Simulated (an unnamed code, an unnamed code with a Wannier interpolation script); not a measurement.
An input for the unnamed code (MoSO (2H monolayer (Janus))):

```yaml
crystal:
  lattice:
    - [3.15060965, 0.0, 0.0]
    - [-1.575304825, 2.7285079943, 0.0]
    - [0.0, 0.0, 18.0]
  atoms:
    - { symbol: Mo, position: [0.3333333333, 0.6666666667, 0.5] }
    - { symbol: O, position: [0.6666666667, 0.3333333333, 0.5854496056] }
    - { symbol: S, position: [0.6666666667, 0.3333333333, 0.4145503944] }
  periodic: [true, true, false]
kpoints:
  mp_grid: { grid: [9, 9, 1] }
hamiltonian:
  xc: pbe
scf:
  occupations: { method: fermi_dirac, width: 0.02 }
relax:
  f_tol: 0.01
  max_steps: 80
  cell: {}
output:
  write_density: true
  write_potential: true
  elf: true
  volumetric_format: npy
```

```sh
dft run input.yaml --threads 4 --pin off --max-ram 18432MiB --backend cpu --events-out ev --progress --plain --runs-dir out
```

Question: How long will it take on 4 threads of Arm Neoverse V1, shared host, and how much memory?

It took 23 s; on shared hardware allow 12 s to 46 s. Peak host memory was 0.52 GiB. The sizes that set the cost: 4409 plane waves a state, 12 irreducible k points and 80 SCF cycles.

[Paths, hosts, dates, memory and timing lines, banners, echoed tables and standing remarks are left out of the program output.]

[Logs are printed without paths, hosts, clocks, repeated set-up lines and the standing remarks that a program may print on its own settings, such as how far it seeks lower states.]

[Runs of the session that timed out or met a known fault of the program may be left out.]

[Hosts, paths, dates, database ids (printed as entryN), source tags and the programs' standing remarks are cut or masked in the printed files.]
